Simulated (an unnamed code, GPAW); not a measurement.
# 1T-CrSTe under 1T-VSe2, AA': work function by functional and basis, part 2 of 3

Aim: the work function of both faces of 1T-CrSTe under 1T-VSe2, AA', and its spread over functionals and bases.

GPAW 26.7.0 and the unnamed code; unnamed-code plane waves; layer without images along its normal, relaxation of atoms and in-plane cell, with D3(BJ) dispersion; PAW set soft_1 (the session's first sound run).

So far. Step 2 (Relaxing the atoms): The relaxation lowered the energy of the cell by 0.460 eV.

**3. The slab's potential**

With the geometry fixed, the planar mean of the potential gives the vacuum level on each side.

This step: GPAW, PAW setups; slab in vacuum (GPAW 26.7.0).

The cell differs from the one that the last finished run ended in (c 43.031 → 25.175 Å).

Contents of run.py:

```python
import json
import numpy as np
from ase import Atoms
from gpaw import GPAW, PW

slab = Atoms(
    ['Te', 'Cr', 'S', 'Se', 'V', 'Se'],
    positions=[
        [1.67903, 0.96939, 8.00000],
        [0.00000, 0.00000, 9.96311],
        [0.00000, 1.93877, 11.16381],
        [1.67903, 0.96939, 14.05572],
        [0.00000, 1.93877, 15.61019],
        [-0.00000, 0.00000, 17.17522]],
    cell=[[3.35805, 0.0, 0.0], [-1.67903, 2.90816, 0.0], [0.0, 0.0, 25.1752]],
    pbc=[True, True, False],
    magmoms=[0.0, 3.0, 0.0, 0.0, 1.0, 0.0])

slab.calc = GPAW(mode=PW(400), xc='PBE', kpts={'size': (9, 9, 1), 'gamma': True},
                 occupations={'name': 'fermi-dirac', 'width': 0.05}, nbands='160%',
                 convergence={'density': 1e-05}, maxiter=200,
                 poissonsolver={'dipolelayer': 'xy'},
                 symmetry={'tolerance': 1e-3}, txt='slab.txt')
result = {}
energy = slab.get_potential_energy()
fermi = slab.calc.get_fermi_level()
v = slab.calc.get_electrostatic_potential().mean((0, 1)) - fermi
n = slab.calc.get_pseudo_density().mean((0, 1))
L = slab.cell[2, 2]
z = np.arange(len(v)) * L / len(v)
low, high = slab.positions[:, 2].min(), slab.positions[:, 2].max()
below, above = np.interp([low - 5.8, high + 5.8], z, v)
slopes = [np.interp(x, z, np.gradient(v, z)) for x in (low - 5.8, high + 5.8)]
eps = np.array([[slab.calc.get_eigenvalues(k, s) for k in range(len(slab.calc.get_ibz_k_points()))]
                for s in range(slab.calc.get_number_of_spins())]) - fermi
top, bottom = eps[eps < 0].max(), eps[eps > 0].min()
dipole = slab.get_dipole_moment()[2]
print(f'energy {energy:.4f} eV, Fermi level {fermi:.4f} eV, dipole {dipole:.5f} e A')
print(f'potential 5.8 A off the faces, from the Fermi level: lower {below:.4f} eV, upper {above:.4f} eV')
print(f'slope of the potential there: lower {slopes[0]:.5f}, upper {slopes[1]:.5f} eV/A')
print(f'nearest levels on the mesh: {top:.4f} and {bottom:.4f} eV')
print('magnetic moment', round(slab.get_magnetic_moment(), 3))
result.update(energy=energy, fermi=fermi, dipole=dipole, below=below, above=above, slopes=slopes, edges=[top, bottom],
              z=z.tolist(), v=v.tolist(), n=n.tolist(), positions=slab.positions.tolist(),
              forces=slab.get_forces(apply_constraint=False).tolist(), moments=slab.get_magnetic_moments().tolist())
json.dump(result, open('result.json', 'w'))
```

The run is started by

```console
$ OMP_NUM_THREADS=1 OPENBLAS_NUM_THREADS=1 python run.py
```

What it wrote:

```text
energy -35.3612 eV, Fermi level 1.1170 eV, dipole -0.02548 e A
potential 5.8 A off the faces, from the Fermi level: lower 4.5504 eV, upper 5.0212 eV
slope of the potential there: lower 0.00000, upper -0.00001 eV/A
nearest levels on the mesh: -0.0470 and 0.0212 eV
magnetic moment 3.245
```

Numbers from this step:

| Quantity | Value |
| --- | --- |
| dipole along the normal | -0.02548 e·Å |
| levels nearest the Fermi level on the mesh | -0.04701, 0.02117 eV from the Fermi level |
| upper work function | 5.021 eV |
| lower work function | 4.550 eV |
| site moments | -0.07279, 2.466, -0.07182, -0.04010, 0.7118, -0.03972 μB |
| sum of the site moments | 2.953 μB |

The electrostatic potential energy of an electron (without an applied field's), less the Fermi level, planar mean oscillates, so the rows of the table below give means over windows of 1 Å about each position, cut where the curve ends. Its maxima inside the range that stand out by 2 % of the span (Å: eV): 9.1: -2.35, 10.6: -8.21, 12.6: 4.08, 14.9: -4.97, 16.4: -4.76. Its minima: 8.0: -23.6, 10.0: -12.9, 11.1: -17.2, 14.1: -19.8, 15.6: -13.2, 17.2: -19.7.

The electrostatic potential energy of an electron (without an applied field's), less the Fermi level, planar mean by z; means over each step:

| z (Å) | electrostatic potential energy of an electron (without an applied field's), less the Fermi level, planar mean (eV) |
| --- | --- |
| 0 | 4.64 |
| 1 | 4.55 |
| 2 | 4.55 |
| 3 | 4.55 |
| 4 | 4.55 |
| 5 | 4.53 |
| 6 | 4.19 |
| 7 | -1.15 |
| 8 | -18.6 |
| 9 | -4.66 |
| 10 | -10.5 |
| 11 | -12.6 |
| 12 | 0.486 |
| 13 | 1.77 |
| 14 | -14.1 |
| 15 | -7.65 |
| 16 | -8.82 |
| 17 | -13.9 |
| 18 | -0.927 |
| 19 | 4.70 |
| 20 | 5.00 |
| 21 | 5.02 |
| 22 | 5.02 |
| 23 | 5.02 |
| 24 | 5.02 |
| 25 | 4.98 |

The pseudo valence density, planar mean oscillates, so the rows of the table below give means over windows of 1 Å about each position, cut where the curve ends. Its maxima inside the range that stand out by 2 % of the span (Å: e/Å³): 7.6: 0.325, 8.6: 0.364, 10.1: 0.532, 13.6: 0.372, 14.5: 0.445, 15.5: 1.49, 16.8: 0.441, 17.6: 0.367. Its minima: 8.0: 0.108, 9.2: 0.267, 12.6: 0.0624, 14.1: 0.209, 14.9: 0.404, 16.4: 0.396, 17.2: 0.208.

Table of pseudo valence density, planar mean by z; means over each step:

| z (Å) | pseudo valence density, planar mean (e/Å³) |
| --- | --- |
| 4 | 5.7e-5 |
| 5 | 9.7e-4 |
| 6 | 0.0163 |
| 7 | 0.181 |
| 8 | 0.230 |
| 9 | 0.305 |
| 10 | 0.468 |
| 11 | 0.442 |
| 12 | 0.197 |
| 13 | 0.148 |
| 14 | 0.323 |
| 15 | 0.656 |
| 16 | 0.871 |
| 17 | 0.342 |
| 18 | 0.205 |
| 19 | 0.0166 |
| 20 | 8.0e-4 |
| 21 | 4.5e-5 |

Site moment by atom:

| atom | site moment (μB) |
| --- | --- |
| Te1 | -0.07 |
| Cr2 | 2.47 |
| S3 | -0.07 |
| Se4 | -0.04 |
| V5 | 0.71 |
| Se6 | -0.04 |

Force by atom:

| atom | x (eV/Å) | y (eV/Å) | z (eV/Å) | size |
| --- | --- | --- | --- | --- |
| Te1 | 0.000 | 0.000 | -0.138 | 0.138 |
| Cr2 | 0.000 | 0.000 | -0.175 | 0.175 |
| S3 | 0.000 | 0.000 | 0.108 | 0.108 |
| Se4 | 0.000 | 0.000 | -0.032 | 0.032 |
| V5 | 0.000 | 0.000 | 0.059 | 0.059 |
| Se6 | 0.000 | 0.000 | 0.179 | 0.179 |

The potential is flat to 5.3e-6 eV/Å where it is read, so the vacuum is wide enough. The geometry is the other program's minimum (found with a dispersion term); here the largest force on a free atom is 0.18 eV/Å.

**4. Self-consistent run: xc = "RPBE"**

The same geometry under RPBE, to see how far the functional moves the levels against the vacuum.

run.py: that of step 3 with these lines changed.

```diff
@@ -18,3 +18,3 @@
 
-slab.calc = GPAW(mode=PW(400), xc='PBE', kpts={'size': (9, 9, 1), 'gamma': True},
+slab.calc = GPAW(mode=PW(400), xc='RPBE', kpts={'size': (9, 9, 1), 'gamma': True},
                  occupations={'name': 'fermi-dirac', 'width': 0.05}, nbands='160%',
```

What it wrote:

```text
energy -33.0270 eV, Fermi level 1.2137 eV, dipole -0.02593 e A
potential 5.8 A off the faces, from the Fermi level: lower 4.4513 eV, upper 4.9305 eV
slope of the potential there: lower -0.00000, upper -0.00000 eV/A
nearest levels on the mesh: -0.0229 and 0.0048 eV
magnetic moment 3.304
```

This step gave:

* dipole along the normal: -0.02593 e·Å
* levels nearest the Fermi level on the mesh: -0.02292, 0.004763 eV from the Fermi level
* upper work function: 4.930 eV
* lower work function: 4.451 eV
* site moments: -0.07701, 2.514, -0.08139, -0.04777, 0.7592, -0.04757 μB
* sum of the site moments: 3.019 μB

Electrostatic potential energy of an electron (without an applied field's), less the Fermi level, planar mean against z:

| z (Å) | electrostatic potential energy of an electron (without an applied field's), less the Fermi level, planar mean (eV) |
| --- | --- |
| 0.0 | 4.69 |
| 0.5 | 4.45 |
| 1.0 | 4.45 |
| 1.5 | 4.45 |
| 2.0 | 4.45 |
| 2.5 | 4.45 |
| 3.0 | 4.45 |
| 3.5 | 4.45 |
| 4.0 | 4.45 |
| 4.5 | 4.45 |
| 5.0 | 4.44 |
| 5.5 | 4.39 |
| 6.0 | 4.19 |
| 6.5 | 3.38 |
| 7.0 | 0.0913 |
| 7.5 | -10.9 |
| 8.0 | -23.6 |
| 8.5 | -11.4 |
| 9.0 | -2.64 |
| 9.5 | -6.41 |
| 10.0 | -12.9 |
| 10.5 | -8.30 |
| 11.0 | -15.6 |
| 11.5 | -8.65 |
| 12.0 | 1.78 |
| 12.5 | 3.95 |
| 13.0 | 2.63 |
| 13.5 | -4.59 |
| 14.0 | -19.3 |
| 14.5 | -9.56 |
| 15.0 | -5.68 |
| 15.5 | -12.8 |
| 16.0 | -8.66 |
| 16.5 | -5.50 |
| 17.0 | -17.4 |
| 17.5 | -11.8 |
| 18.0 | 0.490 |
| 18.5 | 3.93 |
| 19.0 | 4.70 |
| 19.5 | 4.88 |
| 20.0 | 4.92 |
| 20.5 | 4.93 |
| 21.0 | 4.93 |
| 21.5 | 4.93 |
| 22.0 | 4.93 |
| 22.5 | 4.93 |
| 23.0 | 4.93 |
| 23.5 | 4.93 |
| 24.0 | 4.93 |
| 24.5 | 4.93 |
| 25.0 | 4.81 |

Table of pseudo valence density, planar mean by z:

z (Å), pseudo valence density, planar mean (e/Å³) and a bar:
```
      4.0       0.00 
      4.5       0.00 
      5.0       0.00 
      5.5       0.00 
      6.0       0.01 
      6.5       0.05 #
      7.0       0.17 ####
      7.5       0.32 #######
      8.0       0.12 ###
      8.5       0.35 #######
      9.0       0.28 ######
      9.5       0.32 #######
     10.0       0.52 ###########
     10.5       0.49 ##########
     11.0       0.44 #########
     11.5       0.38 ########
     12.0       0.18 ####
     12.5       0.07 #
     13.0       0.11 ##
     13.5       0.32 #######
     14.0       0.24 #####
     14.5       0.44 #########
     15.0       0.47 ##########
     15.5       1.43 ##############################
     16.0       0.78 ################
     16.5       0.41 #########
     17.0       0.32 #######
     17.5       0.34 #######
     18.0       0.20 ####
     18.5       0.05 #
     19.0       0.01 
     19.5       0.00 
     20.0       0.00 
     20.5       0.00
```

Site moment by atom:

| atom | site moment (μB) |
| --- | --- |
| Te1 | -0.08 |
| Cr2 | 2.51 |
| S3 | -0.08 |
| Se4 | -0.05 |
| V5 | 0.76 |
| Se6 | -0.05 |

Force by atom:

| atom | x (eV/Å) | y (eV/Å) | z (eV/Å) | size |
| --- | --- | --- | --- | --- |
| Te1 | 0.000 | 0.000 | -0.391 | 0.391 |
| Cr2 | 0.000 | 0.000 | -0.253 | 0.253 |
| S3 | 0.000 | 0.000 | 0.308 | 0.308 |
| Se4 | 0.000 | 0.000 | -0.140 | 0.140 |
| V5 | 0.000 | 0.000 | 0.063 | 0.063 |
| Se6 | 0.000 | 0.000 | 0.413 | 0.413 |

The upper face's work function is 4.930 eV, against 5.021 eV in the first plane-wave PBE run at this geometry.

**5. OptPBE vdW: xc = "optPBE-vdW"**

The same geometry under optPBE-vdW, to see how far the functional moves the levels against the vacuum (the van der Waals functionals take revPBE setups).

run.py: that of step 4 with these lines changed.

```diff
@@ -18,3 +18,3 @@
 
-slab.calc = GPAW(mode=PW(400), xc='RPBE', kpts={'size': (9, 9, 1), 'gamma': True},
+slab.calc = GPAW(mode=PW(400), xc='optPBE-vdW', kpts={'size': (9, 9, 1), 'gamma': True},
                  occupations={'name': 'fermi-dirac', 'width': 0.05}, nbands='160%',
```

What it wrote:

```text
energy -96.0934 eV, Fermi level 0.9874 eV, dipole -0.02648 e A
potential 5.8 A off the faces, from the Fermi level: lower 4.7564 eV, upper 5.2459 eV
slope of the potential there: lower -0.00001, upper -0.00000 eV/A
nearest levels on the mesh: -0.0435 and 0.0266 eV
magnetic moment 3.229
```

This step gave:

```yaml
dipole_along_the_normal: -0.02648 e·Å
levels_nearest_the_fermi_level_on_the_mesh: -0.04346, 0.02657 eV from the Fermi level
upper_work_function: 5.246 eV
lower_work_function: 4.756 eV
site_moments: -0.07337, 2.461, -0.06827, -0.03870, 0.7056, -0.03852 μB
sum_of_the_site_moments: 2.948 μB
```

The electrostatic potential energy of an electron (without an applied field's), less the Fermi level, planar mean oscillates, so the rows of the table below give means over windows of 1 Å about each position, cut where the curve ends. Its maxima inside the range that stand out by 2 % of the span (Å: eV): 9.1: -2.38, 10.6: -8.15, 12.6: 4.15, 14.9: -4.96, 16.4: -4.76. Its minima: 8.0: -23.6, 10.0: -12.8, 11.1: -17.1, 14.1: -19.8, 15.6: -13.2, 17.2: -19.7.

The electrostatic potential energy of an electron (without an applied field's), less the Fermi level, planar mean by z; means over each step:

| z (Å) | electrostatic potential energy of an electron (without an applied field's), less the Fermi level, planar mean (eV) |
| --- | --- |
| 0 | 4.85 |
| 1 | 4.76 |
| 2 | 4.76 |
| 3 | 4.76 |
| 4 | 4.75 |
| 5 | 4.73 |
| 6 | 4.36 |
| 7 | -1.08 |
| 8 | -18.6 |
| 9 | -4.67 |
| 10 | -10.4 |
| 11 | -12.5 |
| 12 | 0.560 |
| 13 | 1.84 |
| 14 | -14.0 |
| 15 | -7.63 |
| 16 | -8.80 |
| 17 | -13.8 |
| 18 | -0.836 |
| 19 | 4.89 |
| 20 | 5.22 |
| 21 | 5.24 |
| 22 | 5.25 |
| 23 | 5.25 |
| 24 | 5.25 |
| 25 | 5.20 |

The upper face's work function is 5.246 eV, against 5.021 eV in the first plane-wave PBE run at this geometry.

**6. Self-consistent run: xc = "vdW-DF2"**

The same geometry under vdW-DF2, to see how far the functional moves the levels against the vacuum (the van der Waals functionals take revPBE setups).

run.py: that of step 5 with these lines changed.

```diff
@@ -18,3 +18,3 @@
 
-slab.calc = GPAW(mode=PW(400), xc='optPBE-vdW', kpts={'size': (9, 9, 1), 'gamma': True},
+slab.calc = GPAW(mode=PW(400), xc='vdW-DF2', kpts={'size': (9, 9, 1), 'gamma': True},
                  occupations={'name': 'fermi-dirac', 'width': 0.05}, nbands='160%',
```

What it wrote:

```text
energy -384.9489 eV, Fermi level 0.9701 eV, dipole -0.02803 e A
potential 5.8 A off the faces, from the Fermi level: lower 4.8549 eV, upper 5.3730 eV
slope of the potential there: lower -0.00010, upper 0.00008 eV/A
nearest levels on the mesh: -0.0458 and 0.0355 eV
magnetic moment 3.213
```

Numbers from this step:

| Property | Result |
| --- | --- |
| dipole along the normal | -0.02803 e·Å |
| levels nearest the Fermi level on the mesh | -0.04578, 0.03551 eV from the Fermi level |
| upper work function | 5.373 eV |
| lower work function | 4.855 eV |
| site moments | -0.06047, 2.404, -0.05162, -0.03624, 0.7180, -0.03639 μB |
| sum of the site moments | 2.938 μB |

The electrostatic potential energy of an electron (without an applied field's), less the Fermi level, planar mean oscillates, so the rows of the table below give means over windows of 1 Å about each position, cut where the curve ends. Its maxima inside the range that stand out by 2 % of the span (Å: eV): 9.1: -2.58, 10.6: -8.17, 12.5: 4.13, 14.9: -5.10, 16.4: -4.90. Its minima: 8.0: -23.7, 10.0: -13.0, 11.1: -17.1, 14.1: -19.9, 15.6: -13.3, 17.2: -19.7.

Electrostatic potential energy of an electron (without an applied field's), less the Fermi level, planar mean against z; means over each step:

z (Å), electrostatic potential energy of an electron (without an applied field's), less the Fermi level, planar mean (eV) and a bar from the least value:
```
        0        5.0 #############################
        1        4.9 #############################
        2        4.9 #############################
        3        4.9 #############################
        4        4.9 #############################
        5        4.8 #############################
        6        4.4 #############################
        7       -1.1 ######################
        8      -18.7 
        9       -4.9 #################
       10      -10.5 ##########
       11      -12.5 ########
       12        0.6 ########################
       13        1.8 ##########################
       14      -14.1 ######
       15       -7.8 ##############
       16       -9.0 ############
       17      -13.9 ######
       18       -0.8 ######################
       19        5.0 ##############################
       20        5.3 ##############################
       21        5.4 ##############################
       22        5.4 ##############################
       23        5.4 ##############################
       24        5.4 ##############################
       25        5.3 ##############################
```

The upper face's work function is 5.373 eV, against 5.021 eV in the first plane-wave PBE run at this geometry.

**7. Real-space grid: mode = "fd"**

A real-space grid is a second complete basis, so it checks the plane-wave result.

run.py: that of step 6 with these lines changed.

```diff
@@ -3,3 +3,3 @@
 from ase import Atoms
-from gpaw import GPAW, PW
+from gpaw import GPAW
 
@@ -18,3 +18,3 @@
 
-slab.calc = GPAW(mode=PW(400), xc='vdW-DF2', kpts={'size': (9, 9, 1), 'gamma': True},
+slab.calc = GPAW(mode='fd', h=0.18, xc='PBE', kpts={'size': (9, 9, 1), 'gamma': True},
                  occupations={'name': 'fermi-dirac', 'width': 0.05}, nbands='160%',
```

What it wrote:

```text
energy -35.4115 eV, Fermi level -4.7881 eV, dipole -0.02537 e A
potential 5.8 A off the faces, from the Fermi level: lower 4.5536 eV, upper 5.0225 eV
slope of the potential there: lower -0.00002, upper 0.00001 eV/A
nearest levels on the mesh: -0.0479 and 0.0197 eV
magnetic moment 3.248
```

This step gave:

```
dipole along the normal                    : -0.02537 e·Å
levels nearest the Fermi level on the mesh : -0.04793, 0.01966 eV from the Fermi level
upper work function                        : 5.023 eV
lower work function                        : 4.554 eV
site moments                               : -0.07273, 2.472, -0.07214, -0.04030, 0.7140, -0.03991 μB
sum of the site moments                    : 2.961 μB
```

The electrostatic potential energy of an electron (without an applied field's), less the Fermi level, planar mean oscillates, so the rows of the table below give means over windows of 1 Å about each position, cut where the curve ends. Its maxima inside the range that stand out by 2 % of the span (Å: eV): 9.1: -2.30, 10.5: -8.11, 12.5: 4.08, 14.8: -4.93, 16.4: -4.76. Its minima: 8.0: -23.7, 10.0: -12.9, 11.1: -17.2, 14.0: -19.7, 15.6: -13.2, 17.2: -19.8.

Electrostatic potential energy of an electron (without an applied field's), less the Fermi level, planar mean against z; means over each step:

z (Å), electrostatic potential energy of an electron (without an applied field's), less the Fermi level, planar mean (eV) and a bar from the least value:
```
        0        4.6 #############################
        1        4.6 #############################
        2        4.6 #############################
        3        4.6 #############################
        4        4.6 #############################
        5        4.5 #############################
        6        4.2 #############################
        7       -1.1 ######################
        8      -18.6 
        9       -4.7 ##################
       10      -10.5 ##########
       11      -12.6 ########
       12        0.5 ########################
       13        1.8 ##########################
       14      -14.1 ######
       15       -7.6 ##############
       16       -8.8 ############
       17      -13.9 ######
       18       -0.9 ######################
       19        4.7 ##############################
       20        5.0 ##############################
       21        5.0 ##############################
       22        5.0 ##############################
       23        5.0 ##############################
       24        5.0 ##############################
       25        5.0 ##############################
```

The upper face's work function is 5.023 eV, against 5.021 eV in the first plane-wave PBE run at this geometry.

**8. Atomic orbitals: mode = "lcao"**

Atom-centred orbitals end a few angstrom from the surface, which tests how much the density's tail matters.

run.py: that of step 7 with these lines changed.

```diff
@@ -18,4 +18,4 @@
 
-slab.calc = GPAW(mode='fd', h=0.18, xc='PBE', kpts={'size': (9, 9, 1), 'gamma': True},
-                 occupations={'name': 'fermi-dirac', 'width': 0.05}, nbands='160%',
+slab.calc = GPAW(mode='lcao', basis='dzp', h=0.18, xc='PBE', kpts={'size': (9, 9, 1), 'gamma': True},
+                 occupations={'name': 'fermi-dirac', 'width': 0.05}, nbands='120%',
                  convergence={'density': 1e-05}, maxiter=200,
```

What it wrote:

```text
energy -33.7196 eV, Fermi level -4.8388 eV, dipole -0.01320 e A
potential 5.8 A off the faces, from the Fermi level: lower 4.7171 eV, upper 4.9605 eV
slope of the potential there: lower 0.00000, upper 0.00000 eV/A
nearest levels on the mesh: -0.0547 and 0.0046 eV
magnetic moment 3.267
```

This step gave:

| Item | Value |
| --- | --- |
| dipole along the normal | -0.01320 e·Å |
| levels nearest the Fermi level on the mesh | -0.05470, 0.004640 eV from the Fermi level |
| upper work function | 4.961 eV |
| lower work function | 4.717 eV |
| site moments | -0.07937, 2.461, -0.07857, -0.04194, 0.7311, -0.04139 μB |
| sum of the site moments | 2.951 μB |

The upper face's work function is 4.961 eV, against 5.021 eV in the first plane-wave PBE run at this geometry.

**9. All levels side by side**

Results by setting:

| no. | run | upper work function (eV) | lower work function (eV) |
| --- | --- | --- | --- |
| 1 | pw | 5.021 | 4.550 |
| 2 | RPBE | 4.930 | 4.451 |
| 3 | optPBE vdW | 5.246 | 4.756 |
| 4 | vdW DF2 | 5.373 | 4.855 |
| 5 | fd | 5.023 | 4.554 |
| 6 | lcao | 4.961 | 4.717 |

(Part 2 of 3 ends here.)

[Logs are printed without paths, hosts, clocks, repeated set-up lines and the standing remarks that a program may print on its own settings, such as how far it seeks lower states.]

[Hosts, paths, dates, database ids (printed as entryN), source tags and the programs' standing remarks are cut or masked in the printed files.]
